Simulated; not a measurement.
## Band gap of SnS2 (1T monolayer) from density functionals to GW

Wanted: a ladder of band gaps for SnS2 (1T monolayer), from density functionals to G0W0.

Method: density functionals, hybrids and G0W0, plane waves, PAW.

Most raw output is cut from this account.

### Step 1. Set-up

The cell holds 3 atoms: 1 Sn and 2 S. Cell: a = 3.667 Å, b = 3.667 Å, c = 29.100 Å, α = 90.0°, β = 90.0°, γ = 120.0°. Vacuum lies along c.

As a file:

```cif
data_structure
_symmetry_space_group_name_H-M 'P 1'
_symmetry_Int_Tables_number 1
_cell_length_a 3.6665
_cell_length_b 3.6665
_cell_length_c 29.1000
_cell_angle_alpha 90.000
_cell_angle_beta 90.000
_cell_angle_gamma 120.000
_cell_volume 338.79
loop_
_atom_site_label
_atom_site_type_symbol
_atom_site_fract_x
_atom_site_fract_y
_atom_site_fract_z
_atom_site_occupancy
Sn1 Sn 0.00000 0.00000 0.50000 1
S2 S 0.33333 0.66667 0.55096 1
S3 S 0.66667 0.33333 0.44904 1
```

The structure was relaxed with PBE-D3(BJ). At the settings of the band run the largest force is still 0.07 eV/Å. The runs that relaxed it are not among those shown. The Coulomb interaction is cut off across the vacuum.

The logs state that the PAW files were generated under PBE.

### Step 2. PBE on the 6×6×1 mesh

Levels along a band path and on the mesh show where this functional puts the band edges.

This step: DFT, PBE, plane waves, PAW; PAW set soft_1.

input.yaml reads:

```yaml
crystal:
  lattice:
    - [3.6665370503, 0.0, 0.0]
    - [-1.8332685251, 3.1753142295, 0.0]
    - [0.0, 0.0, 29.1]
  atoms:
    - { symbol: Sn, position: [0.0, 0.0, 0.5] }
    - { symbol: S, position: [0.3333333333, 0.6666666667, 0.5509605656] }
    - { symbol: S, position: [0.6666666667, 0.3333333333, 0.4490394344] }
  periodic: [true, true, false]
kpoints:
  mp_grid: { grid: [6, 6, 1] }
  band_path:
    path:
      - [0, 0, 0]
      - [0.5, 0, 0]
      - [0.3333333333333, 0.3333333333333, 0]
      - [0, 0, 0]
    npoints: 10
hamiltonian:
  xc: pbe
  pseudopotentials: { kind: paw, paw: { folder: soft_1 } }
scf:
  occupations: { method: fermi_dirac, width: 0.02 }
  n_extra_bands: 5
output:
  eigenvalues: true
  forces: true
  stress: true
  write_density: true
  write_potential: true
  elf: true
  volumetric_format: npy
```

Command:

```sh
> dft run input.yaml --threads 3 --pin off --max-ram 92160MiB --backend cuda --events-out ev --progress --plain --runs-dir out --devices 1 --max-vram 13GiB
```

Elapsed: 9.3 s, on 1 × NVIDIA H100 80GB HBM3 (shared by 6 runs) with 3 threads of AMD EPYC 7R13 (Zen 3), shared host; peak memory 1 GiB.

This step gave:

```
filled bands                    : 13
gap                             : 1.572 eV
valence top at                  : k = (0.150, 0.000, 0.000)
conduction bottom at            : M
least direct gap                : 1.831 eV
cell height                     : 29.10 Å
thickness between outer atoms   : 2.966 Å
ionisation potential (top face) : 6.766 eV
electron affinity (top face)    : 5.194 eV
```

Over mesh and path the gap is 1.572 eV, from k = (0.150, 0.000, 0.000) to k = (0.500, 0.000, 0.000). The least direct gap found is 1.831 eV, at k = (0.500, 0.000, 0.000). On the 6×6×1 mesh alone the same run gives 1.576 eV, so that mesh misses an edge of PBE: 1.576 − 1.572 = +0.004 eV.

### Step 3. PBE+SOC on the 6×6×1 mesh

This run has two-component orbitals with spin-orbit coupling.

This step: DFT, PBE with spin-orbit coupling, plane waves, PAW; PAW set soft_1.

input.yaml reads:

```yaml
crystal:
  lattice:
    - [3.6665370503, 0.0, 0.0]
    - [-1.8332685251, 3.1753142295, 0.0]
    - [0.0, 0.0, 29.1]
  atoms:
    - { symbol: Sn, position: [0.0, 0.0, 0.5] }
    - { symbol: S, position: [0.3333333333, 0.6666666667, 0.5509605656] }
    - { symbol: S, position: [0.6666666667, 0.3333333333, 0.4490394344] }
  periodic: [true, true, false]
kpoints:
  mp_grid: { grid: [6, 6, 1] }
  band_path:
    path:
      - [0.0, 0.0, 0.0]
      - [0.5, 0.0, 0.0]
      - [0.3333333333, 0.3333333333, 0.0]
      - [0.15, 0.0, 0.0]
    npoints: 1
hamiltonian:
  xc: pbe
  pseudopotentials: { kind: paw_fr, paw: { folder: soft_1 } }
scf:
  occupations: { method: fixed }
  n_extra_bands: 10
magnetization:
  noncollinear: true
  spin_orbit: true
output:
  eigenvalues: true
  forces: true
  stress: true
```

Wall time 11 s (1 × NVIDIA H100 80GB HBM3 (shared by 6 runs) with 3 threads); peak memory 0.99 GiB.

Numbers from this step:

| Item | Value |
| --- | --- |
| gap | 1.575 eV |
| valence top at | k = (0.150, 0.000, 0.000) |
| conduction bottom at | M |
| least direct gap | 1.833 eV |
| cell height | 29.10 Å |
| thickness between outer atoms | 2.966 Å |
| ionisation potential (top face) | 6.763 eV |
| electron affinity (top face) | 5.189 eV |

Over mesh and listed points the gap is 1.575 eV, from k = (0.150, 0.000, 0.000) to k = (0.500, 0.000, 0.000). The least direct gap found is 1.833 eV, at k = (0.500, 0.000, 0.000). On the 6×6×1 mesh alone the same run gives 1.579 eV, so that mesh misses an edge of PBE+SOC: 1.579 − 1.575 = +0.004 eV. PBE+SOC against PBE: 1.575 − 1.572 = +0.003 eV, with the same mesh, set of files (read in its fully relativistic form for the spin-orbit run) and cutoff, and both edges at the same k points. The spin-orbit run sees mesh and listed points alone, so its gap is an upper bound: the coupling can move an edge off these points, and the change over the zone, its sign included where it is small, is not known.

### Step 4. HSE06 on the 6×6×1 mesh

HSE06 mixes in a quarter of exact exchange at short range.

This step: DFT, HSE06, plane waves, PAW; PAW set soft_1.

input.yaml, the sections that differ from step 3:

```yaml
hamiltonian:
  xc: hse06
  pseudopotentials: { kind: paw, paw: { folder: soft_1 } }
scf:
  occupations: { method: fixed }
  n_extra_bands: 5
output:
  eigenvalues: true
# crystal, kpoints: as in step 3
# magnetization: removed
```

Wall time 24 s (1 × NVIDIA H100 80GB HBM3 (shared by 6 runs) with 3 threads); peak memory 1.2 GiB.

Numbers from this step:

```yaml
gap: 2.392 eV
valence_top_at: k = (0.150, 0.000, 0.000)
conduction_bottom_at: M
least_direct_gap: 2.681 eV
ionisation_potential_top_face: 7.390 eV
electron_affinity_top_face: 4.998 eV
exact_exchange_fraction: 0.25
```

Over mesh and listed points the gap is 2.392 eV, from k = (0.150, 0.000, 0.000) to k = (0.500, 0.000, 0.000). The least direct gap found is 2.681 eV, at k = (0.500, 0.000, 0.000). On the 6×6×1 mesh alone the same run gives 2.397 eV, so that mesh misses an edge of HSE06: 2.397 − 2.392 = +0.005 eV. HSE06 against PBE: 2.392 − 1.572 = +0.820 eV, with the same mesh, files and cutoff, and both edges at the same k points.

### Step 5. G0W0@PBE, 6×6×1 mesh, 450 empty bands, screening to 70 eV, PAW set soft_1 files

G0W0 replaces the xc potential by a self-energy built once from the orbitals of the start. Levels are corrected in the window of bands that the input names, at points of the mesh.

This step: G0W0 on PBE, plane waves, PAW; PAW set soft_1.

input.yaml reads:

```yaml
crystal:
  lattice:
    - [3.6665370503, 0.0, 0.0]
    - [-1.8332685251, 3.1753142295, 0.0]
    - [0.0, 0.0, 29.1]
  atoms:
    - { symbol: Sn, position: [0.0, 0.0, 0.5] }
    - { symbol: S, position: [0.3333333333, 0.6666666667, 0.5509605656] }
    - { symbol: S, position: [0.6666666667, 0.3333333333, 0.4490394344] }
  periodic: [true, true, false]
kpoints:
  mp_grid: { grid: [6, 6, 1] }
hamiltonian:
  xc: pbe
  pseudopotentials: { kind: paw, paw: { folder: soft_1 } }
scf:
  occupations: { method: fixed }
  convergence: { dr2_threshold: 1.0e-10 }
gw:
  n_empty_bands: 450
  ecut_chi: 70.0
  qp_bands: [v2, c2]
  qp_kpoints: band_edges
  screening: { model: contour_deformation }
```

It took 23 s on 1 × NVIDIA H100 80GB HBM3 (shared by 6 runs) with 3 threads; peak memory 1.8 GiB; 35 s of CPU time.

Numbers from this step:

```yaml
bands_summed: 463
plane_waves_in_the_screening_matrix: 477
g0w0_gap_over_the_corrected_points: 2.857 eV
k_of_the_valence_top: 0, 0.1667, 0
k_of_the_conduction_bottom: 0, -0.5, 0
starting_gap_on_the_mesh: 1.576 eV
z_at_the_valence_top: 0.7315
z_at_the_conduction_bottom: 0.7670
least_direct_g0w0_gap_over_the_corrected_points: 3.149 eV
```

Over all 7 irreducible mesh points the G0W0 gap is 2.857 eV, from k = (0.000, 0.167, 0.000) to k = (0.000, -0.500, 0.000). The PBE gap of this run on the mesh is 1.576 eV. The two states that bound the G0W0 gap lie that far apart at the start, so the correction of the gap is 2.857 − 1.576 = +1.281 eV.

### Step 6. All levels together

Each gap is the least one over the points named; times are wall times on shared hosts, not benchmarks. A G0W0 time includes the run's own self-consistent start. Runs with listed points see these and the mesh alone, so an edge that moves elsewhere is missed. Rows marked * are further runs, not shown as steps, whose inputs differ from the G0W0 step on the same start in the columns given; solver thresholds can differ too. Symmetry makes (0.500, 0.000, 0.000) and (0.000, -0.500, 0.000) one point.

```csv
level,mesh,"files, cutoff","bands summed, screening",points,gap (eV),valence top,conduction bottom,least direct gap (eV),time
PBE,6×6×1,"soft_1 PAW, 420 eV",-,mesh and path,1.572,"(0.150, 0.000, 0.000)","(0.500, 0.000, 0.000)",1.831,9.3 s
PBE+SOC,6×6×1,"soft_1 PAW, 420 eV",-,mesh and listed points,1.575,"(0.150, 0.000, 0.000)","(0.500, 0.000, 0.000)",1.833,11 s
HSE06,6×6×1,"soft_1 PAW, 420 eV",-,mesh and listed points,2.392,"(0.150, 0.000, 0.000)","(0.500, 0.000, 0.000)",2.681,24 s
G0W0@PBE*,6×6×1,"soft_1 PAW, 420 eV","193, 38 eV",all 7 irreducible mesh points,2.864,"(0.000, 0.167, 0.000)","(0.000, -0.500, 0.000)",3.173,16 s
G0W0@PBE,6×6×1,"soft_1 PAW, 420 eV","463, 70 eV",all 7 irreducible mesh points,2.857,"(0.000, 0.167, 0.000)","(0.000, -0.500, 0.000)",3.149,23 s
```

### Step 7. Results

| Property | Result |
| --- | --- |
| PBE, over mesh and path | 1.572 eV |
| PBE+SOC, over mesh and listed points | 1.575 eV |
| HSE06, over mesh and listed points | 2.392 eV |
| G0W0@PBE (463 bands, 6×6×1), over all 7 irreducible mesh points | 2.857 eV |
| known limits | finite bands, screening cutoff and k mesh; no spin-orbit coupling in G0W0; screening cutoff under 40 eV in some runs |

What this shows: The rows run from 1.572 eV (PBE) to 2.864 eV (G0W0@PBE (193 bands, 6×6×1)). They differ in bands and screening cutoff of G0W0 and the points over which the gap was sought as well as in level, so only pairs that share these are like for like. PBE+SOC against PBE: 1.575 − 1.572 = +0.003 eV, with the same mesh, set of files (read in its fully relativistic form for the spin-orbit run) and cutoff, and both edges at the same k points. The spin-orbit run sees mesh and listed points alone, so its gap is an upper bound: the coupling can move an edge off these points, and the change over the zone, its sign included where it is small, is not known. HSE06 against PBE: 2.392 − 1.572 = +0.820 eV, with the same mesh, files and cutoff, and both edges at the same k points. G0W0@PBE (463 bands, 6×6×1) moves the gap of its own start on the mesh by 2.857 − 1.576 = +1.281 eV, between the same two levels. Over mesh and path, PBE puts the valence top at k = (0.150, 0.000, 0.000), where no G0W0 correction was computed. The G0W0 gap over the whole zone is therefore not known from this run; at its settings it can only be equal to or under the 2.857 eV found, and no correction is carried over from another point. For the start itself the gap is 1.572 eV over mesh and path and 1.576 eV on the mesh of the G0W0 run. What spin-orbit coupling does to the G0W0 levels was not computed, so no sum with the G0W0 gap is formed. For G0W0@PBE: from 193 bands and 38 eV to 463 bands and 70 eV the gap moves by 2.857 − 2.864 = −0.007 eV; bands and screening cutoff rise together, so their parts are not told apart. Two runs can't test a law of convergence, so the limit is not known. The G0W0 runs are scalar-relativistic. No pair of G0W0 runs that differ in the mesh alone is shown (6×6×1 is a supercell whose nearest images lie 22 Å apart), so the error from the mesh is not known here. G0W0 is shown with one set of atomic data (soft_1 PAW), so the error from the files is not known here. A screening cutoff under 40 eV is crude: G0W0@PBE with 193 bands at 38 eV.

[Paths, hosts, dates, memory and timing lines, banners, echoed tables and standing remarks are left out of the program output.]

[Logs are printed without paths, hosts, clocks, repeated set-up lines and the standing remarks that a program may print on its own settings, such as how far it seeks lower states.]

[Runs of the session that timed out or met a known fault of the program may be left out.]

[Cells called generated may have been cut or substituted from an entry of the Crystallography Open Database or the Materials Project.]

[Hosts, paths, dates, database ids (printed as entryN), source tags and the programs' standing remarks are cut or masked in the printed files.]
